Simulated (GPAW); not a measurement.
## Ir chain with an Al atom on top of one atom: current against bias, fitted and tested on a withheld row

System: Ir chain with an Al atom on top of one atom, 17 Ir and 1 Al in the cell. Cell as run: a = 9.000, b = 9.000, c = 39.100 Å, angles 90.0, 90.0, 90.0°, 18 atoms. From the study “Geometry or basis: what sets the conductance of an Ir chain with an Al atom on top of one atom”.

Method: GPAW LCAO, PAW setups; relaxation of the junction within the symmetry of its start, lead ends held; GPAW LCAO, PAW setups; Landauer transmission from Green's functions with principal layers (ASE), zero bias (GPAW 26.7.0). Settings shared by all rows: DZP basis, PBE, grid spacing 0.2 Å, smearing width 0.1 eV, energies (-2, 2, 0.025) eV, broadening 0.0001 eV, 1×1×2 SCF mesh, 10 k-points along the leads, period 11.5 Å, temperature 300 K. The leads kept an estimated spacing and the cell its length, so the junction may be under some tension or compression. The geometry comes from the orbital basis, which tends to overbind, and kept the symmetry of the start, so a structure of lower symmetry may lie lower. The run had no spin polarisation, so a magnetic state, which chains and small molecules with open shells often have, wasn't tested. Spin-orbit coupling is left out, which matters for the heavy atoms here. The currents use the zero-bias T(E) throughout, which holds only while the bias is small against the distance to the nearest feature.

Current through one cell, from the zero-bias transmission. not self-consistent under bias; the bias window is split evenly.

The table, with one value held back:

| bias (V) | current (μA) |
| --- | --- |
| 0.1 | 23.9 |
| 0.2 | 46.9 |
| 0.5 | 115.5 |
| 1 | 224.2 |
| 1.5 | ? |
| 2 | 399.1 |

Fit the rows given and predict the current at bias = 1.5 V.

**Law.** With a transmission fixed at zero bias and a window split evenly, the current is odd in the bias: the first term is the conductance and the next ones follow the change of the transmission across the window. In symbols, I = c1 V + c3 V³ + c5 V⁵, with current in μA.

**Fit.** Least squares on 5 rows gives c1 = 234.019, c3 = -10.266 and c5 = 0.41223.

| bias (V) | computed | fit | computed − fit |
| --- | --- | --- | --- |
| 0.1 | 23.9 | 23.39 | 0.51 |
| 0.2 | 46.9 | 46.72 | 0.18 |
| 0.5 | 115.5 | 115.74 | -0.24 |
| 1 | 224.2 | 224.17 | 0.03 |
| 2 | 399.1 | 399.10 | 0.00 |

In this fit the linear term is a conductance of 3.02 G₀ (G₀ = 77.48 μS).

**Prediction.** At bias = 1.5 V the law predicts 319.51 μA. The computed value is 316.7 μA, 2.81 below the prediction (0.9 % of it). The row lies between fitted rows, so this is an interpolation. The miss is 11 times the rms residual of the fit, 0.26.

Cost of the run (GPAW, transmission, PBE, LCAO, AlIr17, 18 atoms, k-mesh 1×1×2, basis dzp, transverse mesh 1×1): 3.3 min of wall time on 1 thread of Arm Neoverse V2, shared host.

[Hosts, paths, dates, database ids (printed as entryN), source tags and the programs' standing remarks are cut or masked in the printed files.]
